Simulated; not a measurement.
# Phonon-limited resistivity of CoSi2 (Fm-3m), part 2 of 3

Aim: how strongly do electrons couple to phonons in CoSi2 (Fm-3m), and what resistivity does that give?

DFT PBE, scalar-relativistic, plane waves, PAW.

So far. Step 3 (Relaxation): The largest force is now zero by symmetry and the largest stress component 0.0019 GPa, small enough for phonons. Step 4 (Phonons: q 2×2×2, k 6×6×6): Among the solved wavevectors the lowest mode, translations apart, is 112 cm⁻¹, so these are real on this k mesh. The relaxed cell has a = 5.360 Å (conventional setting).

## (5) Coupling and resistivity: q 2×2×2, k 6×6×6, scattering 8×8×8

The cheapest meshes give a first estimate and the cost of a run.

input.yaml

```yaml
crystal:
  lattice:
    - [0.0, 2.6798236633, 2.6798236633]
    - [2.6798236633, 0.0, 2.6798236633]
    - [2.6798236633, 2.6798236633, 0.0]
  atoms:
    - { symbol: Co, position: [0.0, 0.0, 0.0] }
    - { symbol: Si, position: [0.25, 0.25, 0.25] }
    - { symbol: Si, position: [0.75, 0.75, 0.75] }
kpoints:
  mp_grid: { grid: [6, 6, 6] }
hamiltonian:
  xc: pbe
scf:
  occupations: { method: methfessel_paxton, width: 0.2 }
output:
  eigenvalues: true
phonons:
  method: dfpt
  qmesh: [2, 2, 2]
  temperatures: { t_max: 1000, t_step: 50 }
  qpath:
    path:
      - [[0.0, 0.0, 0.0], [0.5, 0.0, 0.5], [0.625, 0.25, 0.625]]
      - [[0.375, 0.375, 0.75], [0.0, 0.0, 0.0], [0.5, 0.5, 0.5], [0.5, 0.25, 0.75], [0.5, 0.0, 0.5]]
    npoints: 10
  electrical_resistivity:
    mesh: [8, 8, 8]
    temperatures: [20.0, 50.0, 80.0, 100.0, 150.0, 200.0, 273.0, 300.0, 400.0, 500.0, 600.0, 800.0]
  superconductivity: { mesh: [8, 8, 8], eliashberg_equations: false }
  electron_occupations: "off"
```

On the command line:

```
$ dft run input.yaml --threads 8 --pin off --max-ram 16384MiB --backend cpu --events-out ev --progress --plain --runs-dir out
```

Numbers of over 12 decimals in the logs are rounded to 6 here.

The log of the run:

```text
[...]
Crystal: 3 atoms, lattice volume = 38.490 Å³
Basis set: ecut = 420 eV, 749 PW (Γ), exchange–correlation on 54×54×54 points (8 copies of the dense FFT grid, shifted against one another)
Bands: 17, of which v1, the nominal top of the filled ones, is band 13 counted from 1 (12 counted from 0)
Symmetry: 48 space group operations
k-points: 16 of 216
[...]
SCF iter   1: F=—  HF=-6399.168845 eV  |F-HF|=—  |Δ(HF+E_count)|=         —  Δρ=5.17e-3  dr2=1.12e-2  ethr=1.77e-3  ⟨swp⟩=4.9  Hψ=1352  notcnv=0
[...]
SCF iter   9: F=-6399.168388 eV  HF=-6399.168388 eV  |F-HF|=0.00e0  |Δ(HF+E_count)|=  9.09e-13  S|Δr|=    0.00e0  Δρ=4.19e-8  dr2=4.49e-13  ethr=1.00e-12  ⟨swp⟩=6.2  Hψ=1107  notcnv=0
SCF 1 converged in 9 iterations: F = -6399.168388 eV  dr2 = 4.49e-13
[...]
SCF iter   1: F=—  HF=-6399.168845 eV  |F-HF|=—  |Δ(HF+E_count)|=         —  Δρ=5.17e-3  dr2=1.12e-2  ethr=1.77e-3  ⟨swp⟩=4.9  Hψ=1352  notcnv=0
[...]
SCF iter   9: F=-6399.168388 eV  HF=-6399.168388 eV  |F-HF|=1.82e-12  |Δ(HF+E_count)|=  9.09e-13  S|Δr|=    0.00e0  Δρ=4.27e-8  dr2=4.74e-13  ethr=1.00e-12  ⟨swp⟩=2.7  Hψ=577  notcnv=0
SCF 2 converged in 9 iterations: F = -6399.168388 eV  dr2 = 4.74e-13
[...]
SCF converged after 9 iterations
[...]
Free energy (F): -6399.168388 eV
[...]
Internal energy: -6399.164482 eV  (E = F + TS)
E sigma→0 (E₀):  -6399.167412 eV
Entropy (-TS):   -0.003907 eV (-1.302 meV/atom)
Fermi energy:    12.974448 eV
[...]
--- Band table (eV; the first three rows and the last of 16) ---
  k-point 0: bands = [... 9 lower, 10.9599, 13.5863, 16.2748, 16.2748, 16.2748, 16.2833, 16.2833, 16.2833]
  k-point 1: bands = [... 9 lower, 10.8573, 13.0297, 14.6234, 14.7959, 14.7959, 17.1808, 17.1808, 17.8709]
  k-point 2: bands = [... 9 lower, 10.8837, 11.2545, 13.3041, 13.3041, 15.4370, 16.4816, 16.4816, 17.2035]
  k-point 15: bands = [... 9 lower, 10.7954, 10.9159, 11.3986, 12.0284, 15.3062, 17.2560, 18.0997, 21.3040]
[...]
ASR residual: 3.439e-5 → 0.000e0 eV/Å²; symmetrization residual: 6.475e-8 eV/Å²
  ASR residual per site (eV/Å²): 3.44e-5 4.90e-7 4.90e-7
  Γ frequencies (cm⁻¹): 0.00 0.00 0.00 322.27 322.27 322.27 328.96 328.96 328.96
--- Phonons (arbitrary-q DFPT): 3 irreducible q on the 2×2×2 mesh ---
[...]
interpolated dispersion: 62 rows × 9 modes
[...]
--- Electrical resistivity: potentials and phonons of a 2×2×2 supercell ---
  scattering by harmonic phonons alone, with no dipole-dipole term; scattering by other electrons, impurities, surfaces and spin disorder is left out, and so is spin–orbit coupling
  the resistivity is that of a variational response, whose dependence on the energy is improved iteratively
  at the Fermi level of each mesh (of a tensor a third of its trace):
           mesh   spin    states/(eV spin)  plasma energy (eV)         λ      λ_tr    ħω_log (meV)
          8×8×8                     0.5455              6.0965    0.4197    0.4102          25.254
          4×4×4                     0.4717              5.8974    0.3406    0.3412          26.729
  resistivity on the deck's mesh, µΩ·cm:
     T (K)       trace/3  mesh converged            xx            yy            zz    lowest order   relaxation time
     20.00     4.2733e-3              no     4.2733e-3     4.2733e-3     4.2733e-3       8.5140e-3         1.1954e-2
     50.00     2.2948e-1              no     2.2948e-1     2.2948e-1     2.2948e-1       3.2277e-1         3.2119e-1
     80.00     9.5301e-1              no     9.5301e-1     9.5301e-1     9.5301e-1        1.1831e0          1.1217e0
    100.00      1.6862e0              no      1.6862e0      1.6862e0      1.6862e0        1.9857e0          1.8821e0
    150.00      4.0195e0              no      4.0195e0      4.0195e0      4.0195e0        4.3704e0          4.2675e0
    200.00      6.5699e0              no      6.5699e0      6.5699e0      6.5699e0        6.8929e0          6.8831e0
    273.00      1.0225e1              no      1.0226e1      1.0226e1      1.0225e1        1.0520e1          1.0649e1
    300.00      1.1540e1              no      1.1540e1      1.1540e1      1.1540e1        1.1836e1          1.2006e1
    400.00      1.6273e1              no      1.6273e1      1.6273e1      1.6273e1        1.6613e1          1.6898e1
    500.00      2.0871e1              no      2.0871e1      2.0871e1      2.0871e1        2.1299e1          2.1653e1
    600.00      2.5396e1              no      2.5396e1      2.5396e1      2.5396e1        2.5943e1          2.6334e1
    800.00      3.4349e1              no      3.4349e1      3.4349e1      3.4349e1        3.5248e1          3.5590e1
  mean free path at 20 K (of a tensor a third of its trace): 23624 nm by what each carries, 22482 by the Fermi surface alone
  Hall coefficient in a weak field at 20 K (a third of the trace): 2.081e-10 m³/C (how far it moves between the two finest meshes is not known); by each state's relaxation time: 1.367e-10 m³/C; by a constant relaxation time: 2.281e-10 m³/C
[...]
the resistivity times a path that all electrons share, by the Fermi surface of the deck's mesh alone (a third of the trace): 9.607e-16 Ω·m²
  not converged in the mesh (λ; λ_tr; the resistivity at 20 K by 44.93 %; the resistivity at 50 K by 25.43 %; the resistivity at 80 K by 21.85 %; the resistivity at 100 K by 19.88 %; the resistivity at 150 K by 16.46 %; the resistivity at 200 K by 14.69 %; the resistivity at 273 K by 13.48 %; the resistivity at 300 K by 13.23 %; the resistivity at 400 K by 12.72 %; the resistivity at 500 K by 12.51 %; the resistivity [...]
  vibrations of 8 cells: unjudged by the run; compare a larger repeat
  the changes of the potential over all sites missed a rigid shift's by 0.00 % (the site terms' by 0.01 %)
  between the force constants' wavevectors the phonons are obtained by Fourier interpolation alone: phonons.electron_occupations is off
--- Superconductivity: potentials and phonons of a 2×2×2 supercell ---
  pairing by harmonic phonons, in the closed forms alone; spin fluctuations are left out, and so is spin–orbit coupling
           mesh         λ    ħω_log (meV)  μ* declared at (meV)
          8×8×8    0.4197          25.254               31.008
          4×4×4    0.3406          26.729               32.028
  λ by the species' shares of the modes' patterns: Co 0.1722, Si 0.2475
  transition temperature on the deck's mesh (K), isotropic and anisotropic, restricted to the Fermi surface (FSR) and over the full bandwidth (FBW), and the last with the density of states resolved in a narrower window:
        μ*   McMillan   Allen–Dynes      iso. FSR      iso. FBW    aniso. FSR    aniso. FBW  narrow window
      0.08      2.381         2.427             -             -             -             -              -
      0.10      1.600         1.628             -             -             -             -              -
      0.12      0.998         1.014             -             -             -             -              -
      0.13      0.761         0.773             -             -             -             -              -
      0.14      0.564         0.573             -             -             -             -              -
      0.16      0.280         0.284             -             -             -             -              -
      0.20      0.037         0.037             -             -             -             -              -
  not judged without the Eliashberg equations: between neighbouring meshes, the two finest first, λ moves by 18.84 %
  vibrations of 8 cells: unjudged by the run; compare a larger repeat
[...]
```

Elapsed: 9.7 s, on 8 threads of Arm Neoverse V2, shared host; peak memory 0.63 GiB.

This step gave:

| Item | Value |
| --- | --- |
| resistivity at 300 K | 11.54 μΩ cm |
| coupling constant λ | 0.4197 |
| density of states at the Fermi level | 0.5455 states/eV a spin and cell |
| log mean phonon energy ħω_log | 25.25 meV |
| transport coupling constant λ_tr | 0.4102, 0.4102, 0.4102 (xx, yy, zz) |
| Drude plasma energy | 6.097, 6.097, 6.097 eV (xx, yy, zz) |
| resistivity times mean free path | 9.607, 9.607, 9.607 × 10⁻¹⁶ Ω m² (xx, yy, zz) |
| second-moment phonon energy ħω₂ | 31.01 meV |

The Eliashberg function α²F has structure finer than the step of the table below, so its rows give means over 2 meV, whole bins alone (the curve runs from 0.18 to 45.9 meV). Peaks (meV: height): α²F 20.0: 0.146, 30.0: 0.12, 38.7: 0.524, 42.3: 0.570, 45.2: 0.633; α²F tr 20.0: 0.176, 30.0: 0.149, 38.0: 0.436, 42.3: 0.565, 45.2: 0.604.

Eliashberg function α²F against phonon energy; means over each step:

| phonon energy (meV) | α²F | α²F tr |
| --- | --- | --- |
| 2 | 9.2e-5 | 7.6e-6 |
| 4 | 0.00101 | 2.8e-4 |
| 6 | 0.00689 | 0.00209 |
| 8 | 0.0189 | 0.00730 |
| 10 | 0.0337 | 0.0165 |
| 12 | 0.0555 | 0.0352 |
| 14 | 0.0871 | 0.0729 |
| 16 | 0.113 | 0.115 |
| 18 | 0.128 | 0.143 |
| 20 | 0.142 | 0.169 |
| 22 | 0.112 | 0.132 |
| 24 | 0.0850 | 0.106 |
| 26 | 0.0334 | 0.0369 |
| 28 | 0.0398 | 0.0441 |
| 30 | 0.0988 | 0.124 |
| 32 | 0.0307 | 0.0389 |
| 34 | 0.109 | 0.132 |
| 36 | 0.268 | 0.283 |
| 38 | 0.477 | 0.400 |
| 40 | 0.224 | 0.208 |
| 42 | 0.380 | 0.379 |
| 44 | 0.356 | 0.337 |

Resistivity, by row:

| T (K) | ρ_xx (μΩ cm) | ρ_yy | ρ_zz | ρ by Ziman's lowest order, mean | ρ by relaxation times, mean | within 2 % of the coarser mesh |
| --- | --- | --- | --- | --- | --- | --- |
| 20 | 0.004273 | 0.004273 | 0.004273 | 0.008514 | 0.01195 | no |
| 50 | 0.2295 | 0.2295 | 0.2295 | 0.3228 | 0.3212 | no |
| 80 | 0.953 | 0.953 | 0.953 | 1.183 | 1.122 | no |
| 100 | 1.686 | 1.686 | 1.686 | 1.986 | 1.882 | no |
| 150 | 4.02 | 4.02 | 4.019 | 4.37 | 4.267 | no |
| 200 | 6.57 | 6.57 | 6.57 | 6.893 | 6.883 | no |
| 273 | 10.23 | 10.23 | 10.23 | 10.52 | 10.65 | no |
| 300 | 11.54 | 11.54 | 11.54 | 11.84 | 12.01 | no |
| 400 | 16.27 | 16.27 | 16.27 | 16.61 | 16.9 | no |
| 500 | 20.87 | 20.87 | 20.87 | 21.3 | 21.65 | no |
| 600 | 25.4 | 25.4 | 25.4 | 25.94 | 26.33 | no |
| 800 | 34.35 | 34.35 | 34.35 | 35.25 | 35.59 | no |

By its own test the run is not converged in the mesh. λ = 0.420 and 11.5 μΩ cm at 300 K. The run's own test puts 13 % between its two finest meshes on the component of the resistivity at 300 K that moves most, so it is not converged. By the run's own test λ moves by 19 % between its two finest scattering meshes.

## (6) Coupling and resistivity: q 2×2×2, k 8×8×8, scattering 12×12×12

The next rung changes the k mesh of the density and its response; the scattering mesh, which samples the Fermi surface; the phonon self-energy between the q points, now taken in.

input.yaml, as its differences from that of step 5:

```diff
@@ -10,3 +10,3 @@
 kpoints:
-  mp_grid: { grid: [6, 6, 6] }
+  mp_grid: { grid: [8, 8, 8] }
 hamiltonian:
@@ -27,5 +27,4 @@
   electrical_resistivity:
-    mesh: [8, 8, 8]
+    mesh: [12, 12, 12]
     temperatures: [20.0, 50.0, 80.0, 100.0, 150.0, 200.0, 273.0, 300.0, 400.0, 500.0, 600.0, 800.0]
-  superconductivity: { mesh: [8, 8, 8], eliashberg_equations: false }
-  electron_occupations: "off"
+  superconductivity: { mesh: [12, 12, 12] }
```

The log of the run:

```text
[...]
Crystal: 3 atoms, lattice volume = 38.490 Å³
Basis set: ecut = 420 eV, 749 PW (Γ), exchange–correlation on 54×54×54 points (8 copies of the dense FFT grid, shifted against one another)
Bands: 17, of which v1, the nominal top of the filled ones, is band 13 counted from 1 (12 counted from 0)
Symmetry: 48 space group operations
k-points: 29 of 512
[...]
gaps at the Fermi level over the full bandwidth under μ* = 0.1, 0.315 K: 0.115 to 0.283 meV
[...]
converged in the mesh: between neighbouring meshes, the two finest first, λ moves by 0.98 % and 15.84 % and the anisotropic transition temperature over the full bandwidth at μ* = 0.13 by 2.22 % and 184.62 %; converged means that the two finest part by at most 2.00 % and 5.00 %
  vibrations of 8 cells: unjudged by the run; compare a larger repeat
[...]
[key lines of the parts left out:]
SCF converged after 9 iterations
Free energy (F): -6399.174013 eV
Fermi energy:    12.817816 eV
```

Elapsed: 49 s, on 8 threads; peak memory 2.4 GiB; 5.9 min of CPU time.

This step gave:

```
zero point energy                                 : 0.1545 eV/cell
highest frequency, solved or plainly interpolated : 378.5 cm⁻¹
Debye temperature (second moment)                 : 537 K
resistivity at 300 K                              : 10.79 μΩ cm
coupling constant λ                               : 0.4001
density of states at the Fermi level              : 0.524 states/eV a spin and cell
log mean phonon energy ħω_log                     : 25.79 meV
transport coupling constant λ_tr                  : 0.3929, 0.3929, 0.3929 (xx, yy, zz)
Drude plasma energy                               : 6.189, 6.189, 6.189 eV (xx, yy, zz)
resistivity times mean free path                  : 9.634, 9.634, 9.634 × 10⁻¹⁶ Ω m² (xx, yy, zz)
second-moment phonon energy ħω₂                   : 31.37 meV
```

Some points of the scattering mesh along the symmetry lines, up to three branches each (those of largest λ), at most 39 rows; the frequencies are those of the scattering step, which can differ from the solved and plainly interpolated ones; single rows converge slowly. Mode couplings:

| q1 | q2 | q3 | branch | ħω (meV) | λ_q | half width (meV) |
| --- | --- | --- | --- | --- | --- | --- |
| 0.3333 | 0 | 0.3333 | 3 | 30.27 | 0.0954 | 0.144 |
| 0.3333 | 0 | 0.3333 | 6 | 34.65 | 0.0576 | 0.114 |
| 0.3333 | 0 | 0.3333 | 7 | 45.75 | 0.0745 | 0.257 |
| 0.25 | 0.25 | 0.5 | 1 | 15.01 | 0.0903 | 0.0335 |
| 0.25 | 0.25 | 0.5 | 2 | 19.9 | 0.173 | 0.113 |
| 0.25 | 0.25 | 0.5 | 9 | 46.72 | 0.0542 | 0.195 |
| 0.3333 | 0.3333 | 0.3333 | 1 | 12.6 | 0.0482 | 0.0126 |
| 0.3333 | 0.3333 | 0.3333 | 3 | 29.27 | 0.0515 | 0.0726 |
| 0.3333 | 0.3333 | 0.3333 | 9 | 45.3 | 0.0566 | 0.191 |
| 0.5 | 0.3333 | 0.6667 | 1 | 19.5 | 0.0902 | 0.0564 |
| 0.5 | 0.3333 | 0.6667 | 2 | 24.39 | 0.0713 | 0.0698 |
| 0.5 | 0.3333 | 0.6667 | 8 | 45.31 | 0.0377 | 0.128 |
| 0.5 | 0 | 0.5 | 1 | 22.41 | 0.0311 | 0.0257 |
| 0.5 | 0 | 0.5 | 6 | 35.13 | 0.0398 | 0.0808 |
| 0.5 | 0 | 0.5 | 7 | 45.94 | 0.122 | 0.425 |

Some states were left unconverged by the eigensolver. By its own test the run is not converged in the mesh. λ = 0.400 and 10.8 μΩ cm at 300 K, against 0.420 and 11.5 in the run with q 2×2×2, k 6×6×6, scattering 8×8×8 (-4.7 % and -6.5 %). The run's own test puts 8 % between its two finest meshes on the component of the resistivity at 300 K that moves most, more than that change.

(Part 2 of 3 ends here.)

[Logs are printed without paths, hosts, clocks, repeated set-up lines and the standing remarks that a program may print on its own settings, such as how far it seeks lower states.]

[Hosts, paths, dates, database ids (printed as entryN), source tags and the programs' standing remarks are cut or masked in the printed files.]
